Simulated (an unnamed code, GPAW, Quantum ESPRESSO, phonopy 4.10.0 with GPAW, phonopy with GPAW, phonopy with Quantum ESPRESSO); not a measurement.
# SrTi (Pm-3m): frozen phonons in the unit cell, part 2 of 2

Aim: the zone-centre modes of SrTi (Pm-3m) from the forces on displaced atoms, in more than one program.

Quantum ESPRESSO 7.5; DFT LDA, plane waves, GBRV ultrasoft pseudopotentials (first level; the others are named where they enter).

So far. Step 5 (From forces to phonons, Quantum ESPRESSO LDA (own cell)): The lowest optical mode at Γ lies at 171 cm⁻¹. Step 7 (Forces on displaced atoms, GPAW LDA (own cell)): The largest force component is 0.067 eV/Å.

The structure was built from a prototype and need not be the compound's stable phase.

## 8. From forces to phonons, GPAW LDA (own cell)

Level of this step: DFT LDA, scalar-relativistic, plane waves, GPAW PAW setups (phonopy 4.10.0 with GPAW).

Contents of phonons.py:

```python
import numpy as np
import phonopy

ph = phonopy.load('phonopy_disp.yaml', produce_fc=False, is_nac=False)
f = np.load('forces.npy')
ph.forces = f - f.mean(axis=1, keepdims=True)
ph.produce_force_constants()
ph.symmetrize_force_constants()
ph.run_qpoints([[0, 0, 0]])
print('THz', np.round(ph.qpoints.frequencies[0], 3))
ph.set_irreps([0, 0, 0], degeneracy_tolerance=0.05)
ph.show_irreps()
```

On the command line:

```console
$ python phonons.py
```

What it wrote:

```text
THz [-0.     0.     0.     5.146  5.146  5.146]

-------------------------------
  Irreducible representations
-------------------------------
q-point: [0. 0. 0.]
Point group: m-3m
Point group at q-point: m-3m

Original rotation matrices:

     1         2         3         4         5         6
 --------  --------  --------  --------  --------  --------
  1  0  0  -1  0  0   0 -1  0   0  1  0  -1  0  0   1  0  0
  0  1  0   0 -1  0   1  0  0  -1  0  0   0 -1  0   0  1  0
  0  0  1   0  0 -1   0  0  1   0  0 -1   0  0  1   0  0 -1

     7         8         9        10        11        12
 --------  --------  --------  --------  --------  --------
  0  1  0   0 -1  0   1  0  0  -1  0  0   0 -1  0   0  1  0
 -1  0  0   1  0  0   0 -1  0   0  1  0  -1  0  0   1  0  0
  0  0  1   0  0 -1   0  0 -1   0  0  1   0  0 -1   0  0  1

    13        14        15        16        17        18
 --------  --------  --------  --------  --------  --------
 -1  0  0   1  0  0   0  1  0   0 -1  0   0  0  1   0  0 -1
  0  1  0   0 -1  0   1  0  0  -1  0  0   1  0  0  -1  0  0
  0  0 -1   0  0  1   0  0 -1   0  0  1   0  1  0   0 -1  0

    19        20        21        22        23        24
 --------  --------  --------  --------  --------  --------
  0  0  1   0  0 -1   0  0  1   0  0 -1   0  0  1   0  0 -1
  0 -1  0   0  1  0  -1  0  0   1  0  0   0  1  0   0 -1  0
  1  0  0  -1  0  0   0 -1  0   0  1  0  -1  0  0   1  0  0

    25        26        27        28        29        30
 --------  --------  --------  --------  --------  --------
  0  0 -1   0  0  1   0  0 -1   0  0  1   0  0 -1   0  0  1
  1  0  0  -1  0  0   0 -1  0   0  1  0  -1  0  0   1  0  0
  0 -1  0   0  1  0  -1  0  0   1  0  0   0  1  0   0 -1  0

    31        32        33        34        35        36
 --------  --------  --------  --------  --------  --------
  0  0 -1   0  0  1   0  1  0   0 -1  0   1  0  0  -1  0  0
[...]
37        38        39        40        41        42
 --------  --------  --------  --------  --------  --------
[...]
43        44        45        46        47        48
 --------  --------  --------  --------  --------  --------
[...]
Transformation matrix:

 1.000  0.000  0.000
 0.000  1.000  0.000
 0.000  0.000  1.000

Rotation matrices after transformation matrix:

     E         i        C4        S4       C4^2       sgh
 --------  --------  --------  --------  --------  --------
[...]
C4        S4       C4^2       sgh       C2        sgd
 --------  --------  --------  --------  --------  --------
[...]
C4^2       sgh       C2        sgd       C3        S6
 --------  --------  --------  --------  --------  --------
[...]
C2        sgd       C3        S6        C4        S4
 --------  --------  --------  --------  --------  --------
[...]
C3        S6        C2        sgd       C3        S6
 --------  --------  --------  --------  --------  --------
[...]
C4        S4        C3        S6        C4        S4
 --------  --------  --------  --------  --------  --------
[...]
0  1  0   0 -1  0   0  0  1   0  0 -1   0  0  1   0  0 -1
  1  0  0  -1  0  0   1  0  0  -1  0  0   0 -1  0   0  1  0

    C3        S6        C2        sgd       C3        S6
 --------  --------  --------  --------  --------  --------
  0 -1  0   0  1  0  -1  0  0   1  0  0   0 -1  0   0  1  0
  0  0  1   0  0 -1   0  0  1   0  0 -1   0  0 -1   0  0  1
 -1  0  0   1  0  0   0  1  0   0 -1  0   1  0  0  -1  0  0

    C2        sgd       C3        S6        C4        S4
 --------  --------  --------  --------  --------  --------
 -1  0  0   1  0  0   0  1  0   0 -1  0   1  0  0  -1  0  0
  0  0 -1   0  0  1   0  0 -1   0  0  1   0  0 -1   0  0  1
  0 -1  0   0  1  0  -1  0  0   1  0  0   0  1  0   0 -1  0

Character table:

  1 (   0.000): T1u
    ( 3,   0.0) ( 3, 180.0) ( 1,   0.0) ( 1, 180.0) ( 1, 180.0) ( 1,   0.0)
    ( 1,   0.0) ( 1, 180.0) ( 1, 180.0) ( 1,   0.0) ( 1, 180.0) ( 1,   0.0)
    ( 1, 180.0) ( 1,   0.0) ( 1, 180.0) ( 1,   0.0) ( 0,   0.0) ( 0,   0.0)
    ( 1, 180.0) ( 1,   0.0) ( 0,   0.0) ( 0,   0.0) ( 1,   0.0) ( 1, 180.0)
    ( 0,   0.0) ( 0,   0.0) ( 1, 180.0) ( 1,   0.0) ( 0,   0.0) ( 0,   0.0)
    ( 1,   0.0) ( 1, 180.0) ( 0,   0.0) ( 0,   0.0) ( 1,   0.0) ( 1, 180.0)
    ( 0,   0.0) ( 0,   0.0) ( 1, 180.0) ( 1,   0.0) ( 0,   0.0) ( 0,   0.0)
    ( 1, 180.0) ( 1,   0.0) ( 0,   0.0) ( 0,   0.0) ( 1,   0.0) ( 1, 180.0)

  4 (   5.146): T1u
    ( 3,   0.0) ( 3, 180.0) ( 1,   0.0) ( 1, 180.0) ( 1, 180.0) ( 1,   0.0)
    ( 1,   0.0) ( 1, 180.0) ( 1, 180.0) ( 1,   0.0) ( 1, 180.0) ( 1,   0.0)
    ( 1, 180.0) ( 1,   0.0) ( 1, 180.0) ( 1,   0.0) ( 0,   0.0) ( 0,   0.0)
    ( 1, 180.0) ( 1,   0.0) ( 0,   0.0) ( 0,   0.0) ( 1,   0.0) ( 1, 180.0)
    ( 0,   0.0) ( 0,   0.0) ( 1, 180.0) ( 1,   0.0) ( 0,   0.0) ( 0,   0.0)
    ( 1,   0.0) ( 1, 180.0) ( 0,   0.0) ( 0,   0.0) ( 1,   0.0) ( 1, 180.0)
    ( 0,   0.0) ( 0,   0.0) ( 1, 180.0) ( 1,   0.0) ( 0,   0.0) ( 0,   0.0)
    ( 1, 180.0) ( 1,   0.0) ( 0,   0.0) ( 0,   0.0) ( 1,   0.0) ( 1, 180.0)
```

Worked out from the results:

```
highest optical zone-centre mode (no LO-TO term) : 171.7 cm⁻¹
lowest optical zone-centre mode                  : 171.7 cm⁻¹
```

No LO-TO term; unit eigenvectors of the mass-weighted matrix. Modes at Γ, with each element's share of the kinetic energy:

| mode | frequency (cm⁻¹) | symmetry | Sr % | Ti % |
| --- | --- | --- | --- | --- |
| 1 | 0.0 | T1u | 65 | 35 |
| 2 | 0.0 | T1u | 65 | 35 |
| 3 | 0.0 | T1u | 65 | 35 |
| 4 | 171.7 | T1u | 35 | 65 |
| 5 | 171.7 | T1u | 35 | 65 |
| 6 | 171.7 | T1u | 35 | 65 |

The highest optical mode goes from 171.3 cm⁻¹ in the first level to 171.7 cm⁻¹, in a cell 0.4 % larger.

## 9. The two compared: Quantum ESPRESSO LDA GBRV ultrasoft 40 (own cell) and GPAW LDA 600 (own cell)

Modes are matched by rank at each shared wavevector, so modes of unlike symmetry can be paired where their order differs.

Numbers from this step:

| Property | Result |
| --- | --- |
| root-mean-square difference | 0.3 cm⁻¹ |
| largest difference | 0.3 cm⁻¹ |

Mode numbers are those of the first run; the acoustic modes at Γ are left out. Frequencies side by side, by row:

| q (reciprocal lattice) | mode | Quantum ESPRESSO LDA GBRV ultrasoft 40 (own cell) (cm⁻¹) | GPAW LDA 600 (own cell) (cm⁻¹) |
| --- | --- | --- | --- |
| 0 0 0 | 4 | 171.3 | 171.7 |
| 0 0 0 | 5 | 171.3 | 171.7 |
| 0 0 0 | 6 | 171.3 | 171.7 |

The largest difference on the solved modes is 0.30 cm⁻¹, 0.18 % of the first level's highest frequency.

## 10. Forces on displaced atoms, GPAW LDA dzp

Atomic orbitals (dzp) on a grid make a smaller and less complete basis than plane waves.

This step: DFT LDA, scalar-relativistic, numerical atomic orbitals (dzp), GPAW PAW setups (GPAW 26.7.0).

Contents of forces.py:

```python
import os
import numpy as np
from ase.io import read, write
from gpaw import GPAW, FermiDirac
from glob import glob
from ase.parallel import parprint, world

def calculator(label):
    return GPAW(mode='lcao', basis='dzp', h=0.14, xc='LDA', kpts={'size': (12, 12, 12), 'gamma': True},
                occupations=FermiDirac(0.1), convergence={'density': 1e-7}, maxiter=200, txt=label + '.txt')

forces = []
for name in sorted(glob('POSCAR-*')):
    atoms = read(name, format='vasp')
    atoms.calc = calculator(name.replace('POSCAR', 'disp'))
    forces.append(atoms.get_forces())
    parprint(name, 'energy', round(atoms.get_potential_energy(), 6), 'eV  largest force', round(float(abs(forces[-1]).max()), 5), 'eV/A', flush=True)
if world.rank == 0:
    np.save('forces.npy', np.array(forces))
```

Contents of POSCAR:

```
Sr Ti
 1.0000000000000000
     3.7657891000000010    0.0000000000000000    0.0000000000000000
     0.0000000000000000    3.7657891000000010    0.0000000000000000
     0.0000000000000000    0.0000000000000000    3.7657891000000010
 Sr  Ti 
   1   1
Direct
  0.0000000000000000  0.0000000000000000  0.0000000000000000
  0.5000000000000000  0.5000000000000000  0.5000000000000000
```

Contents of displace.py:

```python
import phonopy
from phonopy.interface.calculator import read_crystal_structure, write_supercells_with_displacements

cell, info = read_crystal_structure('POSCAR', interface_mode='vasp')
ph = phonopy.Phonopy(cell, supercell_matrix=[1, 1, 1], primitive_matrix='P')
ph.generate_displacements(distance=0.02)
write_supercells_with_displacements('vasp', ph.supercell, ph.supercells_with_displacements)
ph.save('phonopy_disp.yaml')
print(len(ph.supercells_with_displacements), 'displaced supercells of', len(ph.supercell), 'atoms')
```

On the command line:

```console
$ python displace.py
$ mpirun -n 4 gpaw python forces.py
```

What it wrote:

```text
POSCAR-001 energy -7.118194 eV  largest force 0.07117 eV/A
```

The run was cut off at its time limit.

The time allotted to this level ran out, so this level gives no phonons.

## 11. All levels side by side

Results are set side by side.

Optical modes at the zone centre, no LO-TO term. Levels:

| level | volume (Å³/atom) | highest (cm⁻¹) | median (cm⁻¹) | lowest optical (cm⁻¹) | imaginary modes |
| --- | --- | --- | --- | --- | --- |
| Quantum ESPRESSO LDA GBRV ultrasoft 40 (own cell) | 26.7 | 171.3 | 171.3 | 171.3 | 0 |
| GPAW LDA 600 (own cell) | 26.81 | 171.7 | 171.7 | 171.7 | 0 |

The highest mode spans 171.3 to 171.7 cm⁻¹ over the rows.

## 12. Summary of results

| Item | Value |
| --- | --- |
| space group after relaxation | Pm-3m |
| highest and lowest optical mode, Quantum ESPRESSO LDA GBRV ultrasoft 40 (own cell) | 171 and 171 cm⁻¹ |
| highest and lowest optical mode, GPAW LDA 600 (own cell) | 172 and 172 cm⁻¹ |
| highest optical zone-centre mode (no LO-TO term) (first level) | 171.3 cm⁻¹ |

**Reading.** With Quantum ESPRESSO LDA the optical modes of SrTi at the zone centre lie at 171 cm⁻¹, so it is stable at Γ. Each in its own relaxed cell, GPAW LDA 600 misses Quantum ESPRESSO LDA GBRV ultrasoft 40 by 0.18 % of its highest frequency (root mean square). The levels ran on unlike k meshes (10×10×10 and 12×12×12), which enters the differences in a metal. Where modes are paired by rank, a crossing of modes can hide larger changes than these shares show. No phonons were obtained from GPAW LDA dzp. No row of the table has an imaginary mode at the zone centre; other wavevectors were not solved. These are harmonic frequencies at zero temperature: anharmonic shifts and linewidths and thermal expansion are left out. In a metal the frequencies hang on the k mesh and the smearing, most of all near Kohn anomalies. The unnamed code's run uses PAW files made for PBE under another functional. The structure is a hypothetical one, built on a prototype. The electrons are smeared by 0.1 eV in the forces, which acts like an electron temperature; in a metal or semimetal, modes can move by several per cent with it and with the k mesh.

[Host names and launcher messages were left out of these logs when they were recorded.]

[Logs are printed without paths, hosts, clocks, repeated set-up lines and the standing remarks that a program may print on its own settings, such as how far it seeks lower states.]

[Hosts, paths, dates, database ids (printed as entryN), source tags and the programs' standing remarks are cut or masked in the printed files.]
